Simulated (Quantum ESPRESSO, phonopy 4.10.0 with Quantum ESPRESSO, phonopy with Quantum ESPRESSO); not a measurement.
# WS2, 2 layers: zone-centre modes from displaced atoms

Is this structure of WS2, 2 layers stable at the zone centre?

Program: Quantum ESPRESSO 7.5. Level of theory: DFT PBEsol+D3, plane waves, GBRV ultrasoft pseudopotentials (first level). Results are calculated unless marked as measured.

Most raw output is cut from this account.

### Step 1. The structure

The cell holds 6 atoms: 2 W and 4 S. Cell: a = 3.155 Å, b = 3.155 Å, c = 24.300 Å, α = 90.0°, β = 90.0°, γ = 120.0°. Vacuum lies along c.

### Step 2. Relaxing the cell, Quantum ESPRESSO PBEsol+D3

A level has its own equilibrium cell, which is sought here; levels that aren't relaxed below take the first one's cell. Plane waves with GBRV ultrasoft potentials: the basis doesn't move with the atoms and converges with the cutoff.

Input file relax.py:

```python
import os
import numpy as np
from ase.io import read, write
from ase.calculators.espresso import Espresso, EspressoProfile
from ase.constraints import FixSymmetry
from ase.optimize import BFGS
from ase.filters import FrechetCellFilter

def calculator(label):
    return Espresso(profile=EspressoProfile(command='mpirun -n 8 pw.x -nk 8', pseudo_dir=os.path.abspath('pseudo')), directory=label,
                    pseudopotentials={'W': 'W.upf', 'S': 'S.upf'}, kpts=(9, 9, 1),
                    input_data=dict(ecutwfc=54.0, ecutrho=324.0, occupations='smearing', smearing='gaussian', degauss=0.002, conv_thr=1e-10,
                                    mixing_beta=0.7, electron_maxstep=200, tprnfor=True, tstress=True, vdw_corr='dft-d3', dftd3_version=3))

atoms = read('POSCAR')
atoms.set_constraint(FixSymmetry(atoms, symprec=1e-3))
atoms.calc = calculator('relax')
opt = BFGS(FrechetCellFilter(atoms, mask=[1, 1, 0, 0, 0, 1]), trajectory='relax.traj')
if not opt.run(fmax=0.002, steps=80):
    raise RuntimeError('relaxation not converged')
print('cell', atoms.cell.cellpar().round(4), 'volume per atom', round(atoms.get_volume() / len(atoms), 4))
```

Input file POSCAR:

```
W  S 
 1.0000000000000000
     1.5774999999999999   -2.7323101489399035    0.0000000000000000
     1.5774999999999999    2.7323101489399035    0.0000000000000000
     0.0000000000000000    0.0000000000000000   24.3000000000000007
 W   S  
   2   4
Direct
  0.3333333333333333  0.6666666666666666  0.3732510288065844
  0.6666666666666666  0.3333333333333334  0.6267489711934157
  0.6666666666666666  0.3333333333333334  0.4378600823045268
  0.6666666666666666  0.3333333333333334  0.3086419753086420
  0.3333333333333333  0.6666666666666666  0.6913580246913581
  0.3333333333333333  0.6666666666666666  0.5621399176954732
```

On the command line:

```console
python relax.py
```

Wall time 7.1 min (8 MPI ranks of Arm Neoverse V2, shared host).

Relaxation path:

```
step  energy less that of the first step (eV)  largest force (eV/Å)  volume (Å³)
   1                                   0.0000                0.1271       209.48
   2                                  -0.0021                0.0808       209.24
   3                                  -0.0057                0.0904       208.32
   4                                  -0.0062                0.0918       208.12
   5                                  -0.0081                0.0382       207.01
   6                                  -0.0082                0.0141       206.96
   7                                  -0.0082                0.0104       206.98
   8                                  -0.0082                0.0143       207.00
   9                                  -0.0082                0.0252       207.04
  10                                  -0.0083                0.0381       207.10
  11                                  -0.0085                0.0455       207.16
  12                                  -0.0088                0.0422       207.21
  13                                  -0.0089                0.0234       207.16
  14                                  -0.0090                0.0009       207.08
```

```
cell as run  before  after  change
      a (Å)   3.155  3.137  -0.6 %
      b (Å)   3.155  3.137  -0.6 %
```

The atoms that moved most (Å, along periodic axes as changes of fractional coordinates times the final cell, across vacuum about the mean position):

```
atom     dx     dy      dz  length
  S6  0.000  0.000  -0.034   0.034
  S3  0.000  0.000   0.034   0.034
  W2  0.000  0.000  -0.034   0.034
  W1  0.000  0.000   0.034   0.034
  S4  0.000  0.000   0.034   0.034
  S5  0.000  0.000  -0.034   0.034
```

Final coordinates:

```cif
data_structure
_symmetry_space_group_name_H-M 'P 1'
_symmetry_Int_Tables_number 1
_cell_length_a 3.1369
_cell_length_b 3.1369
_cell_length_c 24.3000
_cell_angle_alpha 90.000
_cell_angle_beta 90.000
_cell_angle_gamma 120.000
_cell_volume 207.08
loop_
_atom_site_label
_atom_site_type_symbol
_atom_site_fract_x
_atom_site_fract_y
_atom_site_fract_z
_atom_site_occupancy
W1 W 0.33333 0.66667 0.37465 1
W2 W 0.66667 0.33333 0.62535 1
S3 S 0.66667 0.33333 0.43927 1
S4 S 0.66667 0.33333 0.31003 1
S5 S 0.33333 0.66667 0.68997 1
S6 S 0.33333 0.66667 0.56073 1
```

Numbers from this step:

```yaml
area_per_atom: 1.42 Å²
```

The cutoff is raised for this step, since the stress converges more slowly than the forces and a low one would shrink the cell.

### Step 3. Displaced cells, Quantum ESPRESSO PBEsol+D3 (own cell)

At the zone centre all cells move alike, so single atoms of the unit cell are moved, by 0.02 Å along the few directions that symmetry leaves unlike. In this tall cell the chosen directions point almost along c, so the in-plane shifts are only some thousandths of an Å and the in-plane and shear modes carry more noise.

Input file forces.py:

```python
import os
import numpy as np
from ase.io import read, write
from ase.calculators.espresso import Espresso, EspressoProfile
from glob import glob

def calculator(label):
    return Espresso(profile=EspressoProfile(command='mpirun -n 8 pw.x -nk 8', pseudo_dir=os.path.abspath('pseudo')), directory=label,
                    pseudopotentials={'W': 'W.upf', 'S': 'S.upf'}, kpts=(9, 9, 1),
                    input_data=dict(ecutwfc=40.0, ecutrho=240.0, occupations='smearing', smearing='gaussian', degauss=0.002, conv_thr=1e-10,
                                    mixing_beta=0.7, electron_maxstep=200, tprnfor=True, tstress=False, vdw_corr='dft-d3', dftd3_version=3))

forces = []
for name in sorted(glob('POSCAR-*')):
    atoms = read(name, format='vasp')
    atoms.calc = calculator(name.replace('POSCAR', 'disp'))
    forces.append(atoms.get_forces())
    print(name, 'energy', round(atoms.get_potential_energy(), 6), 'eV  largest force', round(float(abs(forces[-1]).max()), 5), 'eV/A', flush=True)
np.save('forces.npy', np.array(forces))
```

Input file POSCAR:

```
W  S 
 1.0000000000000000
     1.5684630271955347   -2.7166576528959525    0.0000000000000000
     1.5684630271955347    2.7166576528959525    0.0000000000000000
     0.0000000000000000    0.0000000000000000   24.2999999999999972
 W   S  
   2   4
Direct
  0.3333333333333332  0.6666666666666665  0.3746512000000001
  0.6666666666666666  0.3333333333333333  0.6253488000000000
  0.6666666666666666  0.3333333333333333  0.4392650000000000
  0.6666666666666666  0.3333333333333333  0.3100261000000000
  0.3333333333333332  0.6666666666666665  0.6899739000000001
  0.3333333333333332  0.6666666666666665  0.5607350000000000
```

Input file displace.py:

```python
import phonopy
from phonopy.interface.calculator import read_crystal_structure, write_supercells_with_displacements

cell, info = read_crystal_structure('POSCAR', interface_mode='vasp')
ph = phonopy.Phonopy(cell, supercell_matrix=[1, 1, 1], primitive_matrix='P')
ph.generate_displacements(distance=0.02)
write_supercells_with_displacements('vasp', ph.supercell, ph.supercells_with_displacements)
ph.save('phonopy_disp.yaml')
print(len(ph.supercells_with_displacements), 'displaced supercells of', len(ph.supercell), 'atoms')
```

On the command line:

```console
python displace.py
python forces.py
```

It took 4.1 min on 8 MPI ranks; 33 min of CPU time.

The largest force components lie between 0.36 and 0.67 eV/Å. The forces are taken at 40 Ry, well under the cutoff of the relaxation, so they carry a larger basis error.

### Step 4. Force constants by phonopy, Quantum ESPRESSO PBEsol+D3 (own cell)

Forces over shifts give the constants, symmetry fills in the rest, and the drift of the forces is removed so that the acoustic modes vanish at Γ.

Input file phonons.py:

```python
import numpy as np
import phonopy

ph = phonopy.load('phonopy_disp.yaml', produce_fc=False, is_nac=False)
f = np.load('forces.npy')
ph.forces = f - f.mean(axis=1, keepdims=True)
ph.produce_force_constants()
ph.symmetrize_force_constants()
ph.run_qpoints([[0, 0, 0]])
print('THz', np.round(ph.qpoints.frequencies[0], 3))
ph.set_irreps([0, 0, 0], degeneracy_tolerance=0.05)
ph.show_irreps()
```

On the command line:

```console
python phonons.py
```

Numbers from this step:

* highest optical zone-centre mode (no LO-TO term): 440.7 cm⁻¹
* lowest optical zone-centre mode: 19.37 cm⁻¹

No LO-TO term; unit eigenvectors of the mass-weighted matrix. The modes at Γ (shares of kinetic energy by element, %):

```
mode  frequency (cm⁻¹)  W %  S %
   1               0.0   74   26
   2               0.0   74   26
   3               0.0   74   26
   4              19.4   74   26
   5              19.4   74   26
   6              31.4   75   25
   7             295.9    0  100
   8             295.9    0  100
   9             297.2    0  100
  10             297.2    0  100
  11             356.9   26   74
  12             356.9   26   74
  13             356.9   26   74
  14             356.9   26   74
  15             415.9    0  100
  16             418.6    0  100
  17             438.9   26   74
  18             440.7   25   75
```

Displacements in mode 4 (19.4 cm⁻¹), the largest set to 1:
```
W1   0.40  0.99  0.00
W2  -0.40 -0.99  0.00
S3   0.39  0.98  0.00
S4   0.40  1.00  0.00
S5  -0.40 -1.00  0.00
S6  -0.39 -0.98  0.00
```

Displacements in mode 14 (356.9 cm⁻¹), the largest set to 1:
```
W1   0.02  0.35  0.00
W2  -0.02 -0.35  0.00
S3  -0.07 -1.00  0.00
S4  -0.07 -1.00  0.00
S5   0.07  1.00  0.00
S6   0.07  1.00  0.00
```

The lowest optical mode at Γ lies at 19 cm⁻¹. The 3 lowest optical modes, in which whole layers slide or breathe, lie at 19 and 31 cm⁻¹.

### Step 5. Relaxing the cell, Quantum ESPRESSO LDA

A level has its own equilibrium cell, which is sought here; levels that aren't relaxed below take the first one's cell. Plane waves with JTH PAW potentials: the basis doesn't move with the atoms and converges with the cutoff.

The potential files change with the level, under the same file names as before.

This step: DFT LDA, scalar-relativistic, plane waves, JTH PAW pseudopotentials (Quantum ESPRESSO 7.5).

relax.py, as its differences from that of step 2:

```diff
@@ -11,4 +11,4 @@
                     pseudopotentials={'W': 'W.upf', 'S': 'S.upf'}, kpts=(9, 9, 1),
-                    input_data=dict(ecutwfc=54.0, ecutrho=324.0, occupations='smearing', smearing='gaussian', degauss=0.002, conv_thr=1e-10,
-                                    mixing_beta=0.7, electron_maxstep=200, tprnfor=True, tstress=True, vdw_corr='dft-d3', dftd3_version=3))
+                    input_data=dict(ecutwfc=54.0, ecutrho=270.0, occupations='smearing', smearing='gaussian', degauss=0.002, conv_thr=1e-10,
+                                    mixing_beta=0.7, electron_maxstep=200, tprnfor=True, tstress=True))
```

POSCAR is that of step 3.

On the command line:

```console
python relax.py
```

Wall time 5.1 min (8 MPI ranks); 40 min of CPU time.

The steps of the relaxation:

```
step  energy less that of the first step (eV)  largest force (eV/Å)  volume (Å³)
   1                                   0.0000                0.2943       207.08
   2                                  -0.0046                0.1871       206.87
   3                                  -0.0087                0.0276       206.36
   4                                  -0.0088                0.0195       206.31
   5                                  -0.0091                0.0374       205.98
   6                                  -0.0092                0.0324       205.81
   7                                  -0.0092                0.0076       205.69
   8                                  -0.0092                0.0034       205.69
   9                                  -0.0092                0.0045       205.70
  10                                  -0.0092                0.0084       205.72
  11                                  -0.0092                0.0109       205.73
  12                                  -0.0092                0.0236       205.76
  13                                  -0.0093                0.0221       205.76
  14                                  -0.0093                0.0103       205.72
  15                                  -0.0093                0.0013       205.72
```

```
cell as run  before  after  change
      a (Å)   3.137  3.127  -0.3 %
      b (Å)   3.137  3.127  -0.3 %
```

The atoms that moved most (Å, along periodic axes as changes of fractional coordinates times the final cell, across vacuum about the mean position):

```
atom     dx     dy      dz  length
  S5  0.000  0.000  -0.021   0.021
  S4  0.000  0.000   0.021   0.021
  W1  0.000  0.000   0.010   0.010
  W2  0.000  0.000  -0.010   0.010
```

The relaxed structure:

```
W S
1.0
     1.56330   -2.70772    0.00000
     1.56330    2.70772    0.00000
     0.00000    0.00000   24.30000
W S
2 4
Direct
  0.33333 0.66667 0.37507
  0.66667 0.33333 0.62493
  0.66667 0.33333 0.43936
  0.66667 0.33333 0.31089
  0.33333 0.66667 0.68911
  0.33333 0.66667 0.56064
```

Worked out from the results:

```
area per atom : 1.411 Å²
```

The cutoff is raised for this step, since the stress converges more slowly than the forces and a low one would shrink the cell.

### Step 6. Displaced cells, Quantum ESPRESSO LDA (own cell)

In this tall cell the chosen directions point almost along c, so the in-plane shifts are only some thousandths of an Å and the in-plane and shear modes carry more noise.

forces.py, as its differences from that of step 3:

```diff
@@ -9,4 +9,4 @@
                     pseudopotentials={'W': 'W.upf', 'S': 'S.upf'}, kpts=(9, 9, 1),
-                    input_data=dict(ecutwfc=40.0, ecutrho=240.0, occupations='smearing', smearing='gaussian', degauss=0.002, conv_thr=1e-10,
-                                    mixing_beta=0.7, electron_maxstep=200, tprnfor=True, tstress=False, vdw_corr='dft-d3', dftd3_version=3))
+                    input_data=dict(ecutwfc=40.0, ecutrho=200.0, occupations='smearing', smearing='gaussian', degauss=0.002, conv_thr=1e-10,
+                                    mixing_beta=0.7, electron_maxstep=200, tprnfor=True, tstress=False))
```

Input file POSCAR:

```
W  S 
 1.0000000000000000
     1.5633011982871765   -2.7077171029666975    0.0000000000000000
     1.5633011982871765    2.7077171029666975    0.0000000000000000
     0.0000000000000000    0.0000000000000000   24.2999999999999972
 W   S  
   2   4
Direct
  0.3333333333333334  0.6666666666666667  0.3750698000000000
  0.6666666666666667  0.3333333333333334  0.6249302000000000
  0.6666666666666667  0.3333333333333334  0.4393570000000001
  0.6666666666666667  0.3333333333333334  0.3108878000000000
  0.3333333333333334  0.6666666666666667  0.6891122000000000
  0.3333333333333334  0.6666666666666667  0.5606430000000000
```

displace.py is that of step 3.

On the command line:

```console
python displace.py
python forces.py
```

Run time: 3.2 min. Hardware: 8 MPI ranks; 25 min of CPU time.

The largest force components lie between 0.36 and 0.68 eV/Å. The forces are taken at 40 Ry, well under the cutoff of the relaxation, so they carry a larger basis error.

### Step 7. Force constants by phonopy, Quantum ESPRESSO LDA (own cell)

phonons.py is that of step 4.

On the command line:

```console
python phonons.py
```

Worked out from the results:

| Item | Value |
| --- | --- |
| highest optical zone-centre mode (no LO-TO term) | 442.3 cm⁻¹ |
| lowest optical zone-centre mode | 19.11 cm⁻¹ |

No LO-TO term; unit eigenvectors of the mass-weighted matrix. The modes at Γ (shares of kinetic energy by element, %):

```
mode  frequency (cm⁻¹)  W %  S %
   1               0.0   74   26
   2               0.0   74   26
   3               0.0   74   26
   4              19.1   74   26
   5              19.1   74   26
   6              29.8   75   25
   7             298.9    0  100
   8             298.9    0  100
   9             300.2    0  100
  10             300.2    0  100
  11             359.9   26   74
  12             359.9   26   74
  13             359.9   26   74
  14             359.9   26   74
  15             420.2    0  100
  16             422.3    0  100
  17             440.9   26   74
  18             442.3   25   75
```

The highest optical mode goes from 440.7 cm⁻¹ in the first level to 442.3 cm⁻¹, in a cell 0.7 % smaller. The 3 lowest optical modes, in which whole layers slide or breathe, lie at 19 and 30 cm⁻¹.

### Step 8. Side by side: Quantum ESPRESSO PBEsol+D3 GBRV ultrasoft 40 (own cell) and Quantum ESPRESSO LDA JTH PAW 40 (own cell)

Modes are matched by rank at each shared wavevector, so modes of unlike symmetry can be paired where their order differs.

Worked out from the results:

* root-mean-square difference: 2.77 cm⁻¹
* largest difference: 4.31 cm⁻¹

The 12 of 15 modes that differ most. Frequencies side by side:

```
q (reciprocal lattice)  mode  Quantum ESPRESSO PBEsol+D3 GBRV ultrasoft 40 (own cell) (cm⁻¹)  Quantum ESPRESSO LDA JTH PAW 40 (own cell) (cm⁻¹)
                 0 0 0     7                                                           295.9                                              298.9
                 0 0 0     8                                                           295.9                                              298.9
                 0 0 0     9                                                           297.2                                              300.2
                 0 0 0    10                                                           297.2                                              300.2
                 0 0 0    11                                                           356.9                                              359.9
                 0 0 0    12                                                           356.9                                              359.9
                 0 0 0    13                                                           356.9                                              359.9
                 0 0 0    14                                                           356.9                                              359.9
                 0 0 0    15                                                           415.9                                              420.2
                 0 0 0    16                                                           418.6                                              422.3
                 0 0 0    17                                                           438.9                                              440.9
                 0 0 0    18                                                           440.7                                              442.3
```

The largest difference on the solved modes is 4.3 cm⁻¹, 0.98 % of the first level's highest frequency, between 416 and 420 cm⁻¹ as paired by rank.

### Step 9. All levels side by side

Results and cost are set side by side.

Optical modes at the zone centre, no LO-TO term; the CPU times of displaced-cell rows hold their relaxation where they had one. Levels:

```
                                                  level  volume (Å³/atom)  highest (cm⁻¹)  median (cm⁻¹)  lowest optical (cm⁻¹)  imaginary modes  CPU time (s)
Quantum ESPRESSO PBEsol+D3 GBRV ultrasoft 40 (own cell)             34.51           440.7          356.9                   19.4                0          5329
             Quantum ESPRESSO LDA JTH PAW 40 (own cell)             34.29           442.3          359.9                   19.1                0          3951
```

The highest mode spans 440.7 to 442.3 cm⁻¹ over the rows.

### Step 10. What came out

```
space group after relaxation                                                             : P-3m1
highest and lowest optical mode, Quantum ESPRESSO PBEsol+D3 GBRV ultrasoft 40 (own cell) : 441 and 19 cm⁻¹
highest and lowest optical mode, Quantum ESPRESSO LDA JTH PAW 40 (own cell)              : 442 and 19 cm⁻¹
highest optical zone-centre mode (no LO-TO term) (first level)                           : 440.7 cm⁻¹
```

What this shows: With Quantum ESPRESSO PBEsol+D3 the optical modes of WS2 at the zone centre run from 19 to 441 cm⁻¹, so it is stable at Γ. Each in its own relaxed cell, Quantum ESPRESSO LDA JTH PAW 40 misses Quantum ESPRESSO PBEsol+D3 GBRV ultrasoft 40 by 0.63 % of its highest frequency (root mean square). The rigid-layer modes lie at 19 and 31 cm⁻¹ with PBEsol+D3; 19 and 30 cm⁻¹ with LDA. The shear modes among them rest on in-plane shifts of a few thousandths of an Å and are less sure than the breathing modes. Where modes are paired by rank, a crossing of modes can hide larger changes than these shares show. No row of the table has an imaginary mode at the zone centre; other wavevectors were not solved. These are harmonic frequencies at zero temperature: anharmonic shifts and linewidths and thermal expansion are left out. Spin-orbit coupling is left out, which can matter for the heavy elements here. The sheet is repeated along c with vacuum between and no cut of the Coulomb interaction. The slab follows the bulk's usual stacking. Volumes include the vacuum, so their changes are changes of area. Without a dispersion term the binding between layers is left to the functional's own error: LDA binds by chance, gradient-corrected functionals hardly bind.

[Host names and launcher messages were left out of these logs when they were recorded.]

[Logs are printed without paths, hosts, clocks, repeated set-up lines and the standing remarks that a program may print on its own settings, such as how far it seeks lower states.]

[Hosts, paths, dates, database ids (printed as entryN), source tags and the programs' standing remarks are cut or masked in the printed files.]
